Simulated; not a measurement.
# SiGeO4 (built on the sites of a database entry of SiO2), mode at Γ of 124.4i cm⁻¹, pattern of space group no. 146: energy from the parent against largest atomic shift, fitted and tested on a withheld row

System: SiGeO4 (built on the sites of a database entry of SiO2), mode at Γ of 124.4i cm⁻¹, pattern of space group no. 146, 1 Si, 1 Ge and 4 O in the cell. Cell as run: a = 5.428, b = 5.428, c = 5.428 Å, angles 60.0, 60.0, 60.0°, 6 atoms. From the study “SiGeO4 (built on the sites of a database entry of SiO2): a soft mode frozen in”.

Method: DFT PBEsol, scalar-relativistic, plane waves, PseudoDojo norm-conserving pseudopotentials. Settings shared by all rows: cutoff 1142.88 eV. Of the 4 patterns followed to their end from this parent, this one ends 21.9 meV/atom above the lowest, I-4. Another end point lies within 1 meV/atom; how such a difference moves with mesh and cutoff was not tested. Each path keeps the symmetry of its pattern, so a lower phase may lie along a pattern not tried. The starting cell was built on a prototype and not taken from a measurement, so the phase need not exist.

Results; the value marked ? is withheld:

```
largest atomic shift (Å)  energy from the parent (meV/atom)
                       0                               0.00
                    0.04                              -0.36
                    0.08                              -1.39
                    0.14                                  ?
                    0.22                              -7.50
                    0.32                              -8.22
                    0.45                               8.57
```

Q: What energy from the parent should the row at largest atomic shift = 0.14 Å hold? Fit a suitable law to the other rows.

**Law.** Measured from the parent, where it is zero, the energy is expanded in even powers of the amplitude, as for a mode whose two signs are alike. In symbols, E = c2 u² + c4 u⁴ + c6 u⁶, with energy from the parent in meV/atom.

**Fit.** Least squares on 5 rows gives c2 = -226.994, c4 = 1538.06 and c6 = -1027.67.

```
largest atomic shift (Å)  computed     fit  computed − fit
                    0.04     -0.36  -0.359          -0.001
                    0.08     -1.39  -1.390           0.000
                    0.22     -7.50  -7.500           0.000
                    0.32     -8.22  -8.220           0.000
                    0.45      8.57   8.570           0.000
```

The quadratic term is negative, so the parent is unstable along this mode; the fit's minimum lies at u = 0.283 Å, 8.84 meV/atom down.

**Prediction.** At largest atomic shift = 0.14 Å the law predicts -3.866 meV/atom. The computed value is -3.87 meV/atom, within one unit of its last digit of the prediction. The row lies between fitted rows, so this is an interpolation. The miss is of the size of the rounding of the printed values.

Measured cost of this study's runs, whether or not they are used above (PBEsol, SiGeO4, 6 atoms, cutoff 1142.9 eV), all on 8 threads of AMD EPYC 9R45 (Zen 5), shared host:

| run | k-mesh | q-mesh | runs | wall time |
| --- | --- | --- | --- | --- |
| SCF | 4×4×4 | – | 16 | 0.63 to 1.3 s each |
| cell relaxation | 6×6×6 | – | 2 | 6.3 to 9.2 s each |
| cell relaxation | 4×4×4 | – | 3 | 1.4 to 11 s each |
| DFPT phonons and Raman tensors | 4×4×4 | – | 1 | 72 s |
| DFPT phonons | 4×4×4 | 2×2×2 | 1 | 38 s |
| DFPT phonons and Raman tensors | 6×6×6 | – | 1 | 2.8 min |

[Logs are printed without paths, hosts, clocks, repeated set-up lines and the standing remarks that a program may print on its own settings, such as how far it seeks lower states.]

[Hosts, paths, dates, database ids (printed as entryN), source tags and the programs' standing remarks are cut or masked in the printed files.]
